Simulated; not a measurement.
## ZnBr2 (model cell, started as fluorite): following an unstable mode

Aim: this structure of ZnBr2 (model cell, started as fluorite) is to be tested for unstable modes, and one is followed downhill.

Main program and level: unnamed code; DFT PBE, scalar-relativistic, plane waves, PAW.

The structure was built from a prototype and need not be the compound's stable phase.

### 1. The structure

The structure is cubic, space group Fm-3m (No. 225). The conventional cell has a = 6.759 Å, b = 6.759 Å, c = 6.759 Å, α = 90.00°, β = 90.00°, γ = 90.00°. Nearest to Zn lie 8 Br at 2.93 Å. Nearest to Br lie 4 Zn at 2.93 Å. Farther neighbours and most contacts between anions are not listed.

Structure file:

```cif
data_structure
_symmetry_space_group_name_H-M 'Fm-3m'
_symmetry_Int_Tables_number 225
_cell_length_a 6.7592
_cell_length_b 6.7592
_cell_length_c 6.7592
_cell_angle_alpha 90.000
_cell_angle_beta 90.000
_cell_angle_gamma 90.000
_cell_volume 308.80
loop_
_atom_site_label
_atom_site_type_symbol
_atom_site_symmetry_multiplicity
_atom_site_Wyckoff_symbol
_atom_site_fract_x
_atom_site_fract_y
_atom_site_fract_z
_atom_site_occupancy
Zn1 Zn 4 a 0.00000 0.00000 0.00000 1
Br1 Br 8 c 0.25000 0.75000 0.75000 1
```

### 2. Response at finite wavevector

The cell comes from relaxations at this level that are not shown. Stability and thermal properties need the whole zone. Linear response on a 4×4×4 q mesh gives force constants as far as a supercell of that size would.

Contents of input.yaml:

```yaml
crystal:
  lattice:
    - [0.0, 3.3795944812, 3.3795944812]
    - [3.3795944812, 0.0, 3.3795944812]
    - [3.3795944812, 3.3795944812, 0.0]
  atoms:
    - { symbol: Zn, position: [0.0, 0.0, 0.0] }
    - { symbol: Br, position: [0.25, 0.25, 0.25] }
    - { symbol: Br, position: [0.75, 0.75, 0.75] }
kpoints:
  mp_grid: { grid: [12, 12, 12] }
hamiltonian:
  xc: pbe
scf:
  occupations: { method: methfessel_paxton, width: 0.15 }
output:
  eigenvalues: true
phonons:
  method: dfpt
  qmesh: [4, 4, 4]
  temperatures: { t_max: 1000, t_step: 50 }
  qpath:
    path:
      - [[0.0, 0.0, 0.0], [0.5, 0.0, 0.5], [0.625, 0.25, 0.625]]
      - [[0.375, 0.375, 0.75], [0.0, 0.0, 0.0], [0.5, 0.5, 0.5], [0.5, 0.25, 0.75], [0.5, 0.0, 0.5]]
    npoints: 10
```

Started as:

```sh
$ dft run input.yaml --threads 4 --pin off --max-ram 7168MiB --backend cpu --events-out ev --progress --plain --runs-dir out
```

Numbers of over 12 decimals in the logs are rounded to 6 here.

Log:

```text
Warning: phonons: the dynamical matrix that this run interpolates holds no multipole term above the dipole-dipole one, and a site of this crystal is no centre of inversion, so its interpolated transverse optical and acoustic branches and sound speeds can stay off near Gamma, and the density of states and the thermodynamics with them. What a run solves at a wave vector of phonons.qpoints, Gamma apart, where the deck admits one, is free of this, and under fd what a larger phonons.supercell samples
Engine: dft, aarch64-unknown-linux-gnu
Pseudopotentials: kind: paw
Pseudopotential: Zn, paw, valence charge 12, recommended cutoff 420 eV (normal), Zn.paw
Pseudopotential: Br, paw, valence charge 7, recommended cutoff 420 eV (normal), Br.paw
Functional definition: PBE
  parameter kappa = 0.804
  parameter beta = 0.066725
  exchange = pbe_x(kappa = kappa, mu = beta*pi^2/3)
  correlation = pbe_c(beta = beta)
Crystal: 3 atoms, lattice volume = 77.201 Å³
Basis set: ecut = 420 eV, 1459 PW (Γ), exchange–correlation on 64×64×64 points (8 copies of the dense FFT grid, shifted against one another)
Bands: 17, of which v1, the nominal top of the filled ones, is band 13 counted from 1 (12 counted from 0)
Symmetry: 48 space group operations
k-points: 72 of 1728
Non-local potential: Zn, projectors of the file, l = 0: 2, l = 1: 2, l = 2: 3, l = 3: 1
Non-local potential: Br, projectors of the file, l = 0: 2, l = 1: 2, l = 2: 2
PAW form: soft (Blöchl's): semilocal exchange-correlation on the pseudo side does not see the compensation charge
PAW one-centre angular grid: Zn, 590 points (default); XC on 64 Gauss nodes
PAW one-centre angular grid: Br, 110 points (default); XC on 64 Gauss nodes
Initial density: superposition of atomic densities (neutral atoms: chi_scale 0, normalization atom), corrected by the library's trained network
Initial wavefunctions: pseudopotential atomic-orbital guess
Functional: x = pbe(κ = 0.804, μ = 0.219515), c = pbe(β = 0.066725)
SCF iter   1: F=—  HF=-8886.328474 eV  |F-HF|=—  |Δ(HF+E_count)|=         —  Δρ=2.70e-3  dr2=4.55e-3  ethr=1.77e-3  ⟨swp⟩=5.6  Hψ=6353  notcnv=0
preconditioner: auto → none  [insulator: Δε(μ)=0.154 eV  Ē_g=10.843 eV  σ=0.150 eV  W_gap=0.64  n_scr=14 (ndim 8)  ℏωp=21.5 eV  f_vac=0.061  D(μ)=0.24/eV (n_scr^D=0)  ε∞_Penn≈4.9]
SCF iter   2: F=—  HF=-8886.327175 eV  |F-HF|=—  |Δ(HF+E_count)|=   1.30e-3  S|Δr|=    0.00e0  Δρ=6.08e-4  dr2=3.88e-4  ethr=1.75e-5  ⟨swp⟩=2.2  Hψ=2788  notcnv=0
SCF iter   3: F=—  HF=-8886.327063 eV  |F-HF|=—  |Δ(HF+E_count)|=   1.13e-4  S|Δr|=    0.00e0  Δρ=2.76e-4  dr2=5.30e-5  ethr=1.49e-6  ⟨swp⟩=2.6  Hψ=2360  notcnv=0
SCF iter   4: F=—  HF=-8886.327137 eV  |F-HF|=—  |Δ(HF+E_count)|=   7.46e-5  S|Δr|=    0.00e0  Δρ=1.70e-4  dr2=3.53e-5  ethr=2.04e-7  ⟨swp⟩=2.0  Hψ=2027  notcnv=0
SCF iter   5: F=—  HF=-8886.327126 eV  |F-HF|=—  |Δ(HF+E_count)|=   1.18e-5  S|Δr|=    0.00e0  Δρ=5.36e-5  dr2=2.52e-6  ethr=1.36e-7  ⟨swp⟩=2.7  Hψ=2022  notcnv=0
SCF iter   6: F=—  HF=-8886.327126 eV  |F-HF|=—  |Δ(HF+E_count)|=   7.57e-7  S|Δr|=    0.00e0  Δρ=1.13e-5  dr2=1.88e-7  ethr=9.69e-9  ⟨swp⟩=2.3  Hψ=2125  notcnv=0
SCF iter   7: F=—  HF=-8886.327126 eV  |F-HF|=—  |Δ(HF+E_count)|=   2.50e-8  S|Δr|=    0.00e0  Δρ=6.66e-6  dr2=5.49e-8  ethr=7.22e-10  ⟨swp⟩=2.7  Hψ=1962  notcnv=0
SCF iter   8: F=—  HF=-8886.327126 eV  |F-HF|=—  |Δ(HF+E_count)|=   1.39e-8  S|Δr|=    0.00e0  Δρ=1.22e-6  dr2=1.72e-9  ethr=2.11e-10  ⟨swp⟩=2.8  Hψ=2136  notcnv=0
SCF iter   9: F=—  HF=-8886.327126 eV  |F-HF|=—  |Δ(HF+E_count)|=  5.06e-10  S|Δr|=    0.00e0  Δρ=1.91e-7  dr2=4.27e-11  ethr=6.63e-12  ⟨swp⟩=2.4  Hψ=2151  notcnv=0
SCF iter  10: F=-8886.327126 eV  HF=-8886.327126 eV  |F-HF|=0.00e0  |Δ(HF+E_count)|=  1.27e-11  S|Δr|=    0.00e0  Δρ=4.85e-9  dr2=2.11e-14  ethr=1.00e-12  ⟨swp⟩=6.3  Hψ=6199  notcnv=0
SCF 1 converged in 10 iterations: F = -8886.327126 eV  dr2 = 2.11e-14
  greatest PAW one-centre occupation: 0.989 electrons in one spin orbital (limit 2), on the Zn atom at site 0 (counted from 0), in its partial waves of l = 2
Initial density: read from a saved state, or passed on in memory by an earlier SCF of this step, an earlier step, the calling program or the single point that the run made first
iter 1 solved again at ethr=2.07e-6 eV; its pass at ethr=3.10e-3 eV (dr2=5.38e-4 eV) is discarded
SCF iter   1: F=—  HF=-8886.327126 eV  |F-HF|=—  |Δ(HF+E_count)|=         —  Δρ=2.90e-6  dr2=2.17e-9  ethr=2.07e-6  ⟨swp⟩=3.2  Hψ=9757  notcnv=0
eigensolver tolerance schedule: the retry pair's looser diagonalisation over-reported the residual by 247718.37 of it (diagonalisation noise at an unbounded share of the residual, at the tolerance the schedule requests for it); recorded, not acted on — ethr = c·dr2/N_el stays at c = 1.0e-1
preconditioner: auto → none  [insulator: Δε(μ)=0.138 eV  Ē_g=10.819 eV  σ=0.150 eV  W_gap=0.61  n_scr=14 (ndim 8)  ℏωp=21.5 eV  f_vac=0.063  D(μ)=0.26/eV (n_scr^D=0)  ε∞_Penn≈5.0]
SCF iter   2: F=—  HF=-8886.327126 eV  |F-HF|=—  |Δ(HF+E_count)|=   1.50e-7  S|Δr|=    0.00e0  Δρ=2.89e-6  dr2=3.32e-9  ethr=8.36e-12  ⟨swp⟩=4.6  Hψ=4220  notcnv=0
SCF iter   3: F=—  HF=-8886.327126 eV  |F-HF|=—  |Δ(HF+E_count)|=   1.74e-9  S|Δr|=    0.00e0  Δρ=1.28e-6  dr2=4.56e-10  ethr=8.36e-12  ⟨swp⟩=2.0  Hψ=1600  notcnv=0
SCF iter   4: F=—  HF=-8886.327126 eV  |F-HF|=—  |Δ(HF+E_count)|=  1.29e-10  S|Δr|=    0.00e0  Δρ=8.13e-7  dr2=1.72e-10  ethr=1.75e-12  ⟨swp⟩=2.0  Hψ=1584  notcnv=0
SCF iter   5: F=—  HF=-8886.327126 eV  |F-HF|=—  |Δ(HF+E_count)|=  2.18e-11  S|Δr|=    0.00e0  Δρ=6.25e-7  dr2=1.00e-10  ethr=1.00e-12  ⟨swp⟩=1.0  Hψ=1224  notcnv=0
SCF iter   6: F=—  HF=-8886.327126 eV  |F-HF|=—  |Δ(HF+E_count)|=  1.27e-11  S|Δr|=    0.00e0  Δρ=3.82e-7  dr2=3.79e-11  ethr=1.00e-12  ⟨swp⟩=1.0  Hψ=1224  notcnv=0
SCF iter   7: F=—  HF=-8886.327126 eV  |F-HF|=—  |Δ(HF+E_count)|=  9.09e-12  S|Δr|=    0.00e0  Δρ=2.23e-7  dr2=1.28e-11  ethr=1.00e-12  ⟨swp⟩=1.0  Hψ=1224  notcnv=0
SCF iter   8: F=-8886.327126 eV  HF=-8886.327126 eV  |F-HF|=0.00e0  |Δ(HF+E_count)|=  3.64e-12  S|Δr|=    0.00e0  Δρ=8.44e-8  dr2=1.87e-12  ethr=1.00e-12  ⟨swp⟩=2.6  Hψ=2428  notcnv=0
SCF 2 converged in 8 iterations: F = -8886.327126 eV  dr2 = 1.87e-12
phonons: the bands overlap, so this run is a metal and interpolates without the dipole-dipole term. If the crystal is really an insulator or semiconductor, its LO-TO splitting is missing
NSCF: frozen V_eff on 72 k-points
NSCF: frozen V_eff on 163 k-points
DFPT response loops at q = (0, 0, 0) (fractional): preconditioner auto → Kerker (q_TF=auto, 2.276 Å⁻¹) (partly filled bands, converged f_vac=0.063); β = 1.00, the filter's whole step (`scf.mixing.beta` (0.50) is not read by the response loops under this deck's `scf.mixing.preconditioner`; to damp them name `kerker` or `kerker_dos`, under which they read `scf.mixing.beta`, and type it under 1.00, their step now; both keys bind the ground state too); Broyden in place of MSR1
NSCF: frozen V_eff on 1872 k-points
DFPT response loops at q = (0, 0, 0.25) (fractional): mixed as the last ones told, above
NSCF: frozen V_eff on 952 k-points
DFPT response loops at q = (0, 0, -0.5) (fractional): mixed as the last ones told, above
NSCF: frozen V_eff on 1020 k-points
DFPT response loops at q = (0, 0.25, 0.25) (fractional): mixed as the last ones told, above
NSCF: frozen V_eff on 3456 k-points
DFPT response loops at q = (0, 0.25, -0.5) (fractional): mixed as the last ones told, above
NSCF: frozen V_eff on 1872 k-points
DFPT response loops at q = (0, 0.25, -0.25) (fractional): mixed as the last ones told, above
NSCF: frozen V_eff on 560 k-points
DFPT response loops at q = (0, -0.5, -0.5) (fractional): mixed as the last ones told, above
NSCF: frozen V_eff on 1020 k-points
DFPT response loops at q = (0.25, -0.5, -0.25) (fractional): mixed as the last ones told, above
SCF converged after 10 iterations
Stability not checked: this state was not tested for a lower state beside it, because cold or Methfessel-Paxton smearing, or corrected tetrahedra, fill the levels in a way that the test cannot read (fill_not_monotonic; see scf.lower_state_search)
Free energy (F): -8886.327126 eV
Harris-Foulkes:  -8886.327126 eV  (|F-HF|=0.00e0)
Internal energy: -8886.329166 eV  (E = F + TS)
E sigma→0 (E₀):  -8886.327636 eV
Entropy (-TS):   0.002040 eV (0.680 meV/atom)
Fermi energy:    4.538012 eV
--- Per-component energies (eV) ---
  E_band       = -34.614659
  E_kinetic    = 395.634556
  E_local      = -2434.370275  (includes V_loc(G=0)·N_el)
  E_nonlocal   = 760.681983
  E_hartree    = 964.544798
  E_xc         = -662.481503
  E_vxc        = -254.369739  (∫ρ·V_xc dr)
  E_paw        = -6327.698831  (= ΣΔE_a)
  E_vpaw       = -431.280369  (= ΣTr[D̂ρ^β])
  E_aug_tail   = -0.000411  (compensation charges beyond the density's cutoff)
  E_ewald      = -1582.639484
  E_smearing   = 0.002040  (= −TS)
  E_closure    = -0.000000  (closes the sum)
  Σ components = -8886.327126   (vs F -8886.327126, Δ=0.00e0)
--- Band table (eV; the first three rows and the last of 72) ---
  k-point 0: bands = [... 9 lower, 1.8792, 3.4241, 3.4241, 3.4241, 4.0783, 8.7182, 8.7182, 8.7182]
  k-point 1: bands = [... 9 lower, 1.8765, 2.9364, 3.3690, 3.3690, 4.6535, 8.7646, 8.8171, 8.8171]
  k-point 2: bands = [... 9 lower, 1.8730, 2.4386, 3.2188, 3.2188, 5.4155, 8.9890, 9.1043, 9.1043]
  k-point 71: bands = [... 9 lower, 2.0945, 2.0945, 4.3309, 4.3703, 6.2067, 10.3599, 11.0918, 11.0918]
--- Phonons (Γ-DFPT): 2 representative perturbations + reference (Σ response iterations 7) ---
  ASR residual: 1.969e-5 → 0.000e0 eV/Å²; symmetrization residual: 9.958e-7 eV/Å²
  ASR residual per site (eV/Å²): 9.95e-6 1.97e-5 1.97e-5
  Γ frequencies (cm⁻¹): -76.51 -76.51 -76.51 0.00 0.00 0.00 112.21 112.21 112.21
--- Phonons (arbitrary-q DFPT): 8 irreducible q on the 4×4×4 mesh ---
  q = [0.0000, 0.0000, 0.0000] (star 1, of the zone-centre solve; hermiticity 9.49e-7, symmetrization 5.50e-12): -76.51 -76.51 -76.51 -0.00 0.00 0.00 112.21 112.21 112.21
  q = [0.0000, 0.0000, 0.2500] (star 8, 2 solved perturbations on 936 of 1728 k-point pairs; hermiticity 7.46e-7, symmetrization 1.35e-7): -77.67 -77.67 -30.36 51.27 51.27 107.03 109.11 109.11 124.42
  q = [0.0000, 0.0000, -0.5000] (star 4, 2 solved perturbations on 476 of 1728 k-point pairs; hermiticity 8.58e-6, symmetrization 7.58e-6): -81.21 -81.21 -47.75 85.35 85.35 96.51 96.51 103.53 120.09
  q = [0.0000, 0.2500, 0.2500] (star 6, 4 solved perturbations in 1608 linear systems a pass and spin channel, the states on 510 of 1728 k-point pairs; hermiticity 1.67e-6, symmetrization 2.30e-8): -88.83 -88.83 -59.88 -59.88 -33.30 97.16 130.69 132.18 132.18
  q = [0.0000, 0.2500, -0.5000] (star 24, 4 solved perturbations in 5328 linear systems a pass and spin channel, the states on 1728 of 1728 k-point pairs; hermiticity 4.71e-7, symmetrization 3.34e-9): -105.25 -83.98 -82.90 -58.02 -53.37 94.36 132.05 134.48 147.85
  q = [0.0000, 0.2500, -0.2500] (star 12, 4 solved perturbations in 2892 linear systems a pass and spin channel, the states on 936 of 1728 k-point pairs; hermiticity 1.28e-6, symmetrization 8.17e-7): -101.10 -76.81 -76.60 33.73 57.85 86.51 108.12 122.12 145.54
  q = [0.0000, -0.5000, -0.5000] (star 3, 4 solved perturbations in 886 linear systems a pass and spin channel, the states on 280 of 1728 k-point pairs; hermiticity 1.97e-7, symmetrization 1.14e-7): -145.49 -104.28 -104.28 -80.97 -80.97 124.75 144.43 144.43 160.93
  q = [0.2500, -0.5000, -0.2500] (star 6, 4 solved perturbations in 1544 linear systems a pass and spin channel, the states on 510 of 1728 k-point pairs; hermiticity 1.88e-6, symmetrization 9.39e-7): -127.31 -119.69 -79.13 -43.41 -43.41 103.08 103.08 152.87 155.19
  sum rule: each row above includes the acoustic sum rule's correction from the zone centre's row sums; it moved no ω² by more than (0.26 cm⁻¹)²
  mesh force constants: q→R imaginary residual 2.03e-17; ASR residual 1.969e-5 → 0.000e0 eV/Å²; symmetrization residual 1.776e-15 eV/Å²
  interpolated dispersion: 62 rows × 9 modes
  density of states and harmonic sums: on the 16×16×16 q-mesh, interpolated from the force constants of a 4×4×4 supercell (no non-analytic term)
  largest difference from the sums on the solved wave vectors: F 2.55e-2 eV, S 2.97e-5 and C_V 5.79e-6 eV/K
  zero-point energy: 0.032463 eV/cell   skipped modes (ω ≤ 0): 608, of them read as no rigid motion or as one in doubt: 605 (4.216e0 modes/cell left out, lowest -145.49 cm⁻¹)   left out of the sums: 4.69e-1 of the cell's modes: C_V's classical limit lies that fraction below 3 k_B per atom; for a crystal, a wire or a layer, F and S can be off by more, and a phonons.interpolated_qmesh denser along its periods is the remedy for the sampling
```

The job ended after 9.3 min (4 threads of Arm Neoverse V2, shared host; peak memory 4 GiB; 36 min of CPU time).

The column dr2 measures how far the density is from self-consistency, as an energy; F and HF (Harris–Foulkes) agree once it is small.

Numbers from this step:

```
volume per atom                                         : 25.73 Å³
gap on the k-mesh                                       : 0 eV
sum-rule residual before enforcement                    : 1.97e-5 eV/Å²
lowest frequency on the path                            : -145.5 cm⁻¹
point group                                             : m-3m
highest frequency on the path or at a solved wavevector : 160.9 cm⁻¹
highest optical mode at the zone centre (no LO-TO term) : 112.2 cm⁻¹
lowest optical zone-centre mode                         : -76.51 cm⁻¹
lowest mode on the q mesh (acoustic modes at Γ apart)   : -145.5 cm⁻¹
```

Frequencies (cm⁻¹) solved at each irreducible wavevector; negative means imaginary. Frequencies by wavevector, by row:

```csv
q in reciprocal lattice units,star,mode 1,mode 2,mode 3,mode 4,mode 5,mode 6,mode 7,mode 8,mode 9
0 0 0,1,-76.5,-76.5,-76.5,0,0,0,112.2,112.2,112.2
0 0 0.25,8,-77.7,-77.7,-30.4,51.3,51.3,107,109.1,109.1,124.4
0 0 -0.5,4,-81.2,-81.2,-47.8,85.3,85.3,96.5,96.5,103.5,120.1
0 0.25 0.25,6,-88.8,-88.8,-59.9,-59.9,-33.3,97.2,130.7,132.2,132.2
0 0.25 -0.5,24,-105.2,-84,-82.9,-58,-53.4,94.4,132.1,134.5,147.8
0 0.25 -0.25,12,-101.1,-76.8,-76.6,33.7,57.9,86.5,108.1,122.1,145.5
0 -0.5 -0.5,3,-145.5,-104.3,-104.3,-81,-81,124.8,144.4,144.4,160.9
0.25 -0.5 -0.25,6,-127.3,-119.7,-79.1,-43.4,-43.4,103.1,103.1,152.9,155.2
```

Interpolated from a 4×4×4 q mesh. Phonon branches along the path, in cm⁻¹:

```csv
point,branch 1,branch 2,branch 3,branch 4,branch 5,branch 6,branch 7,branch 8,branch 9
Γ,-76,-76,-76,0,0,0,112,112,112
halfway,-89,-89,-60,-60,-33,97,131,132,132
X,-146,-104,-104,-81,-81,125,144,144,161
halfway,-142,-99,-97,-80,-76,115,142,143,160
U,-131,-89,-78,-75,-62,95,135,137,158
jump to K,-131,-89,-78,-75,-62,95,135,137,158
halfway,-85,-76,-66,44,84,87,96,120,138
Γ,-76,-76,-76,0,0,0,112,112,112
halfway,-78,-78,-30,51,51,107,109,109,124
L,-81,-81,-48,85,85,96,96,104,120
halfway,-93,-93,-79,-34,-7,99,106,140,142
W,-127,-120,-79,-43,-43,103,103,153,155
halfway,-139,-109,-80,-76,-69,108,132,148,160
X,-146,-104,-104,-81,-81,125,144,144,161
```

The phonon branches as a text plot (rows in cm⁻¹):

```
    155 |        ************                           *********
    142 |       ***********  ****                    ****     ***
    129 |    ***    ***   ***    ***        ****   ***       *  *
    116 |******  ***   *    ******  ********    ****        * **
    103 | **   **       **     * ****       ******************
     91 |   *             ** *******       *     ****
     78 |   ***             *   *              ** *
     65 |   *                  * *        *  **    *
     52 |  * **              **   **        *       *
     40 |                      ***  *      *        **
     27 | *                  **   **      *
     14 |  *                        **  **           *
      1 |*                            **
    -11 | *                 *        *  *             *
    -24 |  *                              ***          *
    -37 |   *  *            *       *    *   ***      **** *
    -50 |    **            *      **            ***     *****
    -63 | *    **        **     **   *  *          **       **
    -75 |****   *************************************************
    -88 |    ****       *****  **                  ****       *
   -101 |        ********    **                        *      ***
   -114 |                   *                           ******
   -126 |         **      **                             ***
   -139 |           ******                                  *****
         Γ           X  U|K            Γ         L        W     X
```

Symmetry leaves 8 wavevectors to solve. The lowest mode among them, the acoustic zeros apart, lies at q = (0, -0.5, -0.5) and is imaginary, 145.5i cm⁻¹, so the energy falls along it.

### 3. The mode frozen in, largest atomic shift 0 Å

The mode followed lies at q = (0.25, -0.5, -0.25) with frequency 127.3i cm⁻¹, one of the unstable modes though not the softest. At small amplitude the distorted cell has space group no. 142 by a symmetry search on the positions. The undistorted cell that holds it gives the zero of energy on the same k mesh.

System of this step: ZnBr2 (model cell, started as fluorite). It takes space group Fm-3m (No. 225, cubic). The conventional cell has a = 6.759 Å, b = 6.759 Å, c = 6.759 Å, α = 90.00°, β = 90.00°, γ = 90.00°. Nearest to Zn lie 8 Br at 2.93 Å. Nearest to Br lie 4 Zn at 2.93 Å. Farther neighbours and most contacts between anions are not listed.

Contents of input.yaml:

```yaml
crystal:
  lattice:
    - [0.0, 0.0, -6.7591889624]
    - [6.7591889624, 0.0, 0.0]
    - [3.3795944812, -6.7591889624, -3.3795944812]
  atoms:
    - { symbol: Zn, position: [0.5, 0.5, 0.0] }
    - { symbol: Zn, position: [0.0, 0.0, 0.0] }
    - { symbol: Zn, position: [0.25, 0.75, 0.5] }
    - { symbol: Zn, position: [0.75, 0.25, 0.5] }
    - { symbol: Br, position: [0.625, 0.625, 0.25] }
    - { symbol: Br, position: [0.125, 0.125, 0.25] }
    - { symbol: Br, position: [0.375, 0.875, 0.75] }
    - { symbol: Br, position: [0.875, 0.375, 0.75] }
    - { symbol: Br, position: [0.375, 0.375, 0.75] }
    - { symbol: Br, position: [0.875, 0.875, 0.75] }
    - { symbol: Br, position: [0.125, 0.625, 0.25] }
    - { symbol: Br, position: [0.625, 0.125, 0.25] }
kpoints:
  mp_grid: { grid: [6, 6, 6] }
hamiltonian:
  xc: pbe
scf:
  occupations: { method: methfessel_paxton, width: 0.15 }
output:
  forces: true
  stress: true
  eigenvalues: true
```

Log:

```text
[...]
Crystal: 12 atoms, lattice volume = 308.805 Å³
Basis set: ecut = 420 eV, 6063 PW (Γ), exchange–correlation on 96×96×120 points (8 copies of the dense FFT grid, shifted against one another)
Bands: 64, of which v1, the nominal top of the filled ones, is band 52 counted from 1 (51 counted from 0)
Symmetry: 64 space group operations
[...]
k-points: 30 of 216
[...]
k-point 0: bands = [... 48 lower, 4.3305, 4.3305, 4.3699, 4.3699, 4.5152, 5.5300, 6.2067, 6.2067, ... 6 higher]
  k-point 1: bands = [... 48 lower, 4.2712, 4.2725, 4.4325, 4.4325, 4.6904, 5.5531, 6.0187, 6.0187, ... 6 higher]
  k-point 2: bands = [... 48 lower, 4.2181, 4.2181, 4.4921, 4.4921, 5.2710, 5.5922, 5.6836, 5.6836, ... 6 higher]
  k-point 29: bands = [... 48 lower, 3.0402, 3.0402, 3.7479, 3.7479, 6.5143, 6.5143, 6.7358, 6.7358, ... 6 higher]
[key lines of the parts left out:]
SCF converged after 7 iterations
Free energy (F): -35545.310246 eV
Fermi energy:    4.553163 eV
P = ⅓ Tr σ = 0.0048 GPa (0.048 kbar)
```

The job ended after 10 s (4 threads; peak memory 1 GiB; 41 s of CPU time).

This step gave:

```yaml
pressure: 0.004798 GPa
energy_from_the_undistorted_cell: 0 meV/atom
```

The run ends at a pressure of 0.00 GPa.

(Part 1 of 3 ends here.)

[Logs are printed without paths, hosts, clocks, repeated set-up lines and the standing remarks that a program may print on its own settings, such as how far it seeks lower states.]

[Hosts, paths, dates, database ids (printed as entryN), source tags and the programs' standing remarks are cut or masked in the printed files.]
